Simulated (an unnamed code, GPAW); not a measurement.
## MgS (110), 5 units: converging a work function

Aim: the settings at which the work function of MgS (110), 5 units stops moving. Where a layer proves gapped, the work function hangs on where the smearing puts the Fermi level, and the band edges take its place.

Calculated with GPAW 26.7.0 and the unnamed code; unnamed-code plane waves; layer without images along its normal, relaxation of atoms and in-plane cell; PAW set soft_1, in the first sound run; inputs show where later runs differ.

This is a report of a sequence of runs, with most program output left out.

## (1) Starting point

The cell holds 10 atoms: 5 Mg and 5 S. Its edges and angles: a = 3.677 Å, b = 5.200 Å, c = 21.354 Å, α = 90.0°, β = 90.0°, γ = 90.0°. It derives from MgS (rocksalt MgS). Vacuum lies along c.

## (2) Relaxation

Forces are removed first; all later runs use this geometry.

input.yaml reads:

```yaml
crystal:
  lattice:
    - [3.67695526, 0.0, 0.0]
    - [0.0, 5.2, 0.0]
    - [0.0, 0.0, 21.3539105243]
  atoms:
    - { symbol: Mg, position: [0.5, 0.5, 0.3278088101] }
    - { symbol: S, position: [0.5, 0.0, 0.3278088101] }
    - { symbol: Mg, position: [0.0, 0.0, 0.4139044051] }
    - { symbol: S, position: [0.0, 0.5, 0.4139044051] }
    - { symbol: Mg, position: [0.5, 0.5, 0.5] }
    - { symbol: S, position: [0.5, 0.0, 0.5] }
    - { symbol: Mg, position: [0.0, 0.0, 0.5860955949] }
    - { symbol: S, position: [0.0, 0.5, 0.5860955949] }
    - { symbol: Mg, position: [0.5, 0.5, 0.6721911899] }
    - { symbol: S, position: [0.5, 0.0, 0.6721911899] }
  periodic: [true, true, false]
kpoints:
  mp_grid: { grid: [8, 5, 1] }
hamiltonian:
  xc: pbe
  pseudopotentials: { kind: paw, paw: { folder: soft_1 } }
scf:
  occupations: { method: fermi_dirac, width: 0.05 }
relax:
  f_tol: 0.01
  max_steps: 90
  cell: {}
```

Started as:

```
> dft run input.yaml --threads 4 --pin off --max-ram 8192MiB --backend cpu --events-out ev --progress --plain --runs-dir out
```

It took 29 s on 4 threads of Intel Xeon Platinum 8559C (Emerald Rapids), shared host; peak memory 1.3 GiB.

Step by step:

| step | energy less that of the first step (eV) | largest force component (eV/Å) | volume (Å³) |
| --- | --- | --- | --- |
| 1 | 0.0000 | 1.0197 | 736.28 |
| 2 | -0.4589 | 0.3646 | 735.33 |
| 3 | -0.6030 | 0.1214 | 730.72 |
| 4 | -0.6147 | 0.0214 | 735.95 |
| 5 | -0.6149 | 0.0033 | 735.98 |
| 6* | -0.6150 | 0.0034 | 735.98 |

Relaxation steps marked * repeat the geometry before them on a plane-wave basis chosen anew for their cell, so energy and pressure can jump there.

The run keeps the 8 symmetry operations that it works with, so distortions that break them were not tested.

| cell as run | before | after | change |
| --- | --- | --- | --- |
| a (Å) | 3.677 | 3.855 | +4.8 % |
| b (Å) | 5.200 | 4.958 | -4.6 % |

The atoms that moved most (Å, along periodic axes as changes of fractional coordinates times the final cell, across vacuum about the mean position):

| atom | dx | dy | dz | length |
| --- | --- | --- | --- | --- |
| Mg1 | 0.000 | 0.000 | 0.226 | 0.226 |
| Mg9 | 0.000 | 0.000 | -0.226 | 0.226 |
| Mg3 | 0.000 | 0.000 | -0.204 | 0.204 |
| Mg7 | 0.000 | 0.000 | 0.204 | 0.204 |
| S10 | 0.000 | 0.000 | 0.109 | 0.109 |
| S2 | 0.000 | 0.000 | -0.109 | 0.109 |
| S4 | 0.000 | 0.000 | -0.014 | 0.014 |
| S8 | 0.000 | 0.000 | 0.014 | 0.014 |

This step gave:

* free energy: -14141.8044 eV
* gap by band count: 2.083 eV
* symmetry operations: 8

The relaxation lowered the energy of the cell by 0.615 eV.

## (3) Plane waves, PBE

The work function is the vacuum plateau of the electrostatic potential less the Fermi level; a dipole layer lets the two faces have plateaus of their own.

This step: GPAW, PAW setups; slab in vacuum (GPAW 26.7.0).

The cell differs from the one that the last finished run ended in (c 38.508 → 21.571 Å).

run.py reads:

```python
import json
import numpy as np
from ase import Atoms
from gpaw import GPAW, PW

slab = Atoms(
    ['Mg', 'S', 'Mg', 'S', 'Mg', 'S', 'Mg', 'S', 'Mg', 'S'],
    positions=[
        [1.92731, 2.47916, 7.33469],
        [1.92731, -0.00000, 7.00000],
        [-0.00000, 0.00000, 8.74306],
        [-0.00000, 2.47916, 8.93340],
        [1.92731, 2.47916, 10.78555],
        [1.92731, -0.00000, 10.78555],
        [-0.00000, 0.00000, 12.82804],
        [-0.00000, 2.47916, 12.63770],
        [1.92731, 2.47916, 14.23641],
        [1.92731, -0.00000, 14.57109]],
    cell=[[3.85463, 0.0, 0.0], [0.0, 4.95832, 0.0], [0.0, 0.0, 21.5711]],
    pbc=[True, True, False])

slab.calc = GPAW(mode=PW(400), xc='PBE', kpts={'size': (8, 5, 1), 'gamma': True},
                 occupations={'name': 'fermi-dirac', 'width': 0.05}, nbands='200%',
                 convergence={'density': 1e-05}, maxiter=200,
                 poissonsolver={'dipolelayer': 'xy'},
                 symmetry={'tolerance': 1e-3}, txt='slab.txt')
result = {}
energy = slab.get_potential_energy()
fermi = slab.calc.get_fermi_level()
v = slab.calc.get_electrostatic_potential().mean((0, 1)) - fermi
n = slab.calc.get_pseudo_density().mean((0, 1))
L = slab.cell[2, 2]
z = np.arange(len(v)) * L / len(v)
low, high = slab.positions[:, 2].min(), slab.positions[:, 2].max()
below, above = np.interp([low - 4.8, high + 4.8], z, v)
slopes = [np.interp(x, z, np.gradient(v, z)) for x in (low - 4.8, high + 4.8)]
eps = np.array([[slab.calc.get_eigenvalues(k, s) for k in range(len(slab.calc.get_ibz_k_points()))]
                for s in range(slab.calc.get_number_of_spins())]) - fermi
top, bottom = eps[eps < 0].max(), eps[eps > 0].min()
dipole = slab.get_dipole_moment()[2]
print(f'energy {energy:.4f} eV, Fermi level {fermi:.4f} eV, dipole {dipole:.5f} e A')
print(f'potential 4.8 A off the faces, from the Fermi level: lower {below:.4f} eV, upper {above:.4f} eV')
print(f'slope of the potential there: lower {slopes[0]:.5f}, upper {slopes[1]:.5f} eV/A')
print(f'nearest levels on the mesh: {top:.4f} and {bottom:.4f} eV')
print('magnetic moment', round(slab.get_magnetic_moment(), 3))
result.update(energy=energy, fermi=fermi, dipole=dipole, below=below, above=above, slopes=slopes, edges=[top, bottom],
              z=z.tolist(), v=v.tolist(), n=n.tolist(), positions=slab.positions.tolist(),
              forces=slab.get_forces(apply_constraint=False).tolist(), moments=slab.get_magnetic_moments().tolist())
json.dump(result, open('result.json', 'w'))
```

Started as:

```
> OMP_NUM_THREADS=1 OPENBLAS_NUM_THREADS=1 python run.py
```

Numbers from this step:

```
dipole along the normal                    : -5.44e-5 e·Å
levels nearest the Fermi level on the mesh : -1.090, 0.9959 eV from the Fermi level
upper work function                        : 4.333 eV
lower work function                        : 4.333 eV
upper ionisation energy                    : 5.423 eV
```

Table of electrostatic potential energy of an electron (without an applied field's), less the Fermi level, planar mean by z:

| z (Å) | electrostatic potential energy of an electron (without an applied field's), less the Fermi level, planar mean (eV) |
| --- | --- |
| 0.0 | 4.33 |
| 0.5 | 4.33 |
| 1.0 | 4.33 |
| 1.5 | 4.33 |
| 2.0 | 4.33 |
| 2.5 | 4.33 |
| 3.0 | 4.33 |
| 3.5 | 4.33 |
| 4.0 | 4.33 |
| 4.5 | 4.31 |
| 5.0 | 4.23 |
| 5.5 | 3.91 |
| 6.0 | 2.64 |
| 6.5 | -2.13 |
| 7.0 | -11.3 |
| 7.5 | -6.55 |
| 8.0 | -2.43 |
| 8.5 | -7.24 |
| 9.0 | -11.8 |
| 9.5 | -2.45 |
| 10.0 | -0.891 |
| 10.5 | -8.43 |
| 11.0 | -10.00 |
| 11.5 | -1.40 |
| 12.0 | -1.69 |
| 12.5 | -10.7 |
| 13.0 | -8.54 |
| 13.5 | -2.54 |
| 14.0 | -5.53 |
| 14.5 | -11.5 |
| 15.0 | -3.35 |
| 15.5 | 2.27 |
| 16.0 | 3.82 |
| 16.5 | 4.20 |
| 17.0 | 4.30 |
| 17.5 | 4.32 |
| 18.0 | 4.33 |
| 18.5 | 4.33 |
| 19.0 | 4.33 |
| 19.5 | 4.33 |
| 20.0 | 4.33 |
| 20.5 | 4.33 |
| 21.0 | 4.33 |

The pseudo valence density, planar mean by z:

| z (Å) | pseudo valence density, planar mean (e/Å³) |
| --- | --- |
| 0.00 | 0 |
| 0.65 | 0 |
| 1.08 | 0 |
| 1.73 | 0 |
| 2.37 | 3.4e-6 |
| 2.80 | 1.1e-5 |
| 3.45 | 6.3e-5 |
| 4.10 | 3.7e-4 |
| 4.53 | 0.00121 |
| 5.18 | 0.00725 |
| 5.82 | 0.0439 |
| 6.26 | 0.128 |
| 6.90 | 0.355 |
| 7.55 | 0.688 |
| 7.98 | 0.228 |
| 8.63 | 0.865 |
| 9.28 | 0.315 |
| 9.71 | 0.200 |
| 10.35 | 0.380 |
| 11.00 | 0.695 |
| 11.65 | 0.195 |
| 12.08 | 0.237 |
| 12.73 | 0.857 |
| 13.37 | 0.271 |
| 13.81 | 0.345 |
| 14.45 | 0.682 |
| 15.10 | 0.190 |
| 15.53 | 0.0773 |
| 16.18 | 0.0132 |
| 16.83 | 0.00219 |
| 17.26 | 6.7e-4 |
| 17.90 | 1.1e-4 |
| 18.55 | 1.9e-5 |
| 18.98 | 6.0e-6 |
| 19.63 | 1.1e-6 |
| 20.28 | 0 |
| 20.71 | 0 |
| 21.36 | 0 |

The layer is gapped, so the Fermi level lies somewhere inside the gap, set by smearing and numerics, and these work functions are no property of the material; the band edges below the vacuum level are. The potential is flat to 1.4e-4 eV/Å where it is read, so the vacuum is wide enough. The geometry is the other program's minimum; here the largest force on a free atom is 0.0065 eV/Å.

## (4) Cutoff 200

The cutoff limits how sharply the smooth valence waves can vary, which tells mostly near the atoms.

run.py, as its differences from that of step 3:

```diff
@@ -21,3 +21,3 @@
 
-slab.calc = GPAW(mode=PW(400), xc='PBE', kpts={'size': (8, 5, 1), 'gamma': True},
+slab.calc = GPAW(mode=PW(200), xc='PBE', kpts={'size': (8, 5, 1), 'gamma': True},
                  occupations={'name': 'fermi-dirac', 'width': 0.05}, nbands='200%',
```

The run finished. A setting was moved off its sound value on purpose, so it serves as a test and not as the result.

The fault put into the input: a cutoff under that of the base run: the energy of the cell lies 2.0 eV from the base value, and the gap on the mesh is 2.08 eV against 2.09 (ecut = 200).

Side by side:

| quantity | this run | sound run | difference |
| --- | --- | --- | --- |
| upper work function (eV) | 4.3600 | 4.3332 | 0.0268 |
| lower work function (eV) | 4.3594 | 4.3326 | 0.0268 |
| upper ionisation energy (eV) | 5.4239 | 5.4229 | 0.00101 |

## (5) Cutoff 300

run.py, as its differences from that of step 4:

```diff
@@ -21,3 +21,3 @@
 
-slab.calc = GPAW(mode=PW(200), xc='PBE', kpts={'size': (8, 5, 1), 'gamma': True},
+slab.calc = GPAW(mode=PW(300), xc='PBE', kpts={'size': (8, 5, 1), 'gamma': True},
                  occupations={'name': 'fermi-dirac', 'width': 0.05}, nbands='200%',
```

The run finished. A setting was moved off its sound value on purpose, so it serves as a test and not as the result.

The fault put into the input: a cutoff under that of the base run: the energy of the cell lies 0.97 eV from the base value, and the gap on the mesh is 2.08 eV against 2.09 (ecut = 300).

The two runs compared:

| quantity | this run | sound run | difference |
| --- | --- | --- | --- |
| upper work function (eV) | 4.3386 | 4.3332 | 0.00535 |
| lower work function (eV) | 4.3380 | 4.3326 | 0.00535 |
| upper ionisation energy (eV) | 5.4243 | 5.4229 | 0.00137 |

## (6) Cutoff 700: ecut = 700

run.py, as its differences from that of step 5:

```diff
@@ -21,3 +21,3 @@
 
-slab.calc = GPAW(mode=PW(300), xc='PBE', kpts={'size': (8, 5, 1), 'gamma': True},
+slab.calc = GPAW(mode=PW(700), xc='PBE', kpts={'size': (8, 5, 1), 'gamma': True},
                  occupations={'name': 'fermi-dirac', 'width': 0.05}, nbands='200%',
```

Numbers from this step:

```
levels nearest the Fermi level on the mesh : -1.053, 1.032 eV from the Fermi level
upper work function                        : 4.368 eV
lower work function                        : 4.367 eV
upper ionisation energy                    : 5.421 eV
```

The electrostatic potential energy of an electron (without an applied field's), less the Fermi level, planar mean oscillates, so the rows of the table below give means over windows of 1.84 Å about each position, cut where the curve ends. Its maxima inside the range that stand out by 2 % of the span (Å: eV): 8.0: -2.36, 9.8: -0.351, 11.7: -0.351, 13.6: -2.36. Its minima: 7.0: -11.5, 8.9: -12.6, 10.8: -12.6, 12.7: -12.6, 14.5: -11.5.

Electrostatic potential energy of an electron (without an applied field's), less the Fermi level, planar mean against z; means over each step:

| z (Å) | electrostatic potential energy of an electron (without an applied field's), less the Fermi level, planar mean (eV) |
| --- | --- |
| 0.92 | 4.37 |
| 2.76 | 4.37 |
| 4.60 | 4.28 |
| 6.44 | -2.86 |
| 8.28 | -6.74 |
| 10.12 | -5.35 |
| 11.96 | -5.35 |
| 13.80 | -6.55 |
| 15.64 | 1.19 |
| 17.48 | 4.35 |
| 19.32 | 4.37 |
| 21.16 | 4.37 |

The pseudo valence density, planar mean oscillates, so the rows of the table below give means over windows of 1 Å about each position, cut where the curve ends. Its maxima inside the range that stand out by 2 % of the span (Å: e/Å³): 7.4: 0.935, 8.8: 0.912, 10.9: 0.871, 12.8: 0.912, 14.2: 0.935. Its minima: 8.0: 0.226, 9.9: 0.194, 11.7: 0.194, 13.6: 0.226.

Table of pseudo valence density, planar mean by z; means over each step:

| z (Å) | pseudo valence density, planar mean (e/Å³) |
| --- | --- |
| 3 | 2.5e-5 |
| 4 | 3.9e-4 |
| 5 | 0.00627 |
| 6 | 0.0850 |
| 7 | 0.535 |
| 8 | 0.395 |
| 9 | 0.582 |
| 10 | 0.273 |
| 11 | 0.587 |
| 12 | 0.264 |
| 13 | 0.603 |
| 14 | 0.574 |
| 15 | 0.249 |
| 16 | 0.0296 |
| 17 | 0.00189 |
| 18 | 1.2e-4 |
| 19 | 7.8e-6 |

The highest filled level lies 1.05 eV under the Fermi level, so the ionisation energy from the upper face is 4.368 + 1.05 = 5.421 eV, against 5.423 eV in the base run.

## (7) K mesh 3×2

The mesh in the plane samples the bands: a metal's Fermi level needs it dense, and band edges must lie on it.

run.py, as its differences from that of step 6:

```diff
@@ -21,3 +21,3 @@
 
-slab.calc = GPAW(mode=PW(700), xc='PBE', kpts={'size': (8, 5, 1), 'gamma': True},
+slab.calc = GPAW(mode=PW(400), xc='PBE', kpts={'size': (3, 2, 1), 'gamma': True},
                  occupations={'name': 'fermi-dirac', 'width': 0.05}, nbands='200%',
```

The run finished with changed settings (kpts = [3, 2]); it serves as a test.

The two runs compared:

| quantity | this run | sound run | difference |
| --- | --- | --- | --- |
| upper work function (eV) | 4.3668 | 4.3332 | 0.0336 |
| lower work function (eV) | 4.3662 | 4.3326 | 0.0336 |
| upper ionisation energy (eV) | 5.4101 | 5.4229 | -0.0129 |

The two runs differ clearly in the lower work function: 4.37 eV against 4.33 eV.

## (8) K mesh 5×3

run.py, as its differences from that of step 7:

```diff
@@ -21,3 +21,3 @@
 
-slab.calc = GPAW(mode=PW(400), xc='PBE', kpts={'size': (3, 2, 1), 'gamma': True},
+slab.calc = GPAW(mode=PW(400), xc='PBE', kpts={'size': (5, 3, 1), 'gamma': True},
                  occupations={'name': 'fermi-dirac', 'width': 0.05}, nbands='200%',
```

The run finished with changed settings (kpts = [5, 3]); it serves as a test.

Side by side:

| quantity | this run | sound run | difference |
| --- | --- | --- | --- |
| upper work function (eV) | 4.3688 | 4.3332 | 0.0355 |
| lower work function (eV) | 4.3681 | 4.3326 | 0.0355 |
| upper ionisation energy (eV) | 5.4230 | 5.4229 | 4.6e-5 |

The two runs differ clearly in the lower work function: 4.37 eV against 4.33 eV.

## (9) K mesh 12×8: kpts = [12, 8]

run.py, as its differences from that of step 8:

```diff
@@ -21,3 +21,3 @@
 
-slab.calc = GPAW(mode=PW(400), xc='PBE', kpts={'size': (5, 3, 1), 'gamma': True},
+slab.calc = GPAW(mode=PW(400), xc='PBE', kpts={'size': (12, 8, 1), 'gamma': True},
                  occupations={'name': 'fermi-dirac', 'width': 0.05}, nbands='200%',
```

Numbers from this step:

* levels nearest the Fermi level on the mesh: -1.073, 1.012 eV from the Fermi level
* upper work function: 4.350 eV
* lower work function: 4.349 eV
* upper ionisation energy: 5.423 eV

The electrostatic potential energy of an electron (without an applied field's), less the Fermi level, planar mean oscillates, so the rows of the table below give means over windows of 1.83 Å about each position, cut where the curve ends. Its maxima inside the range that stand out by 2 % of the span (Å: eV): 8.0: -2.38, 9.8: -0.377, 11.8: -0.377, 13.6: -2.38. Its minima: 7.1: -11.5, 8.8: -12.5, 10.8: -12.6, 12.7: -12.5, 14.5: -11.5.

The electrostatic potential energy of an electron (without an applied field's), less the Fermi level, planar mean by z; means over each step:

| z (Å) | electrostatic potential energy of an electron (without an applied field's), less the Fermi level, planar mean (eV) |
| --- | --- |
| 0.92 | 4.35 |
| 2.75 | 4.35 |
| 4.58 | 4.27 |
| 6.41 | -2.63 |
| 8.23 | -6.75 |
| 10.07 | -5.32 |
| 11.89 | -5.29 |
| 13.73 | -6.60 |
| 15.55 | 0.535 |
| 17.38 | 4.32 |
| 19.21 | 4.35 |
| 21.05 | 4.35 |

The highest filled level lies 1.07 eV under the Fermi level, so the ionisation energy from the upper face is 4.350 + 1.07 = 5.423 eV, against 5.423 eV in the base run.

[end of part 1 of 2]

[Logs are printed without paths, hosts, clocks, repeated set-up lines and the standing remarks that a program may print on its own settings, such as how far it seeks lower states.]

[Hosts, paths, dates, database ids (printed as entryN), source tags and the programs' standing remarks are cut or masked in the printed files.]
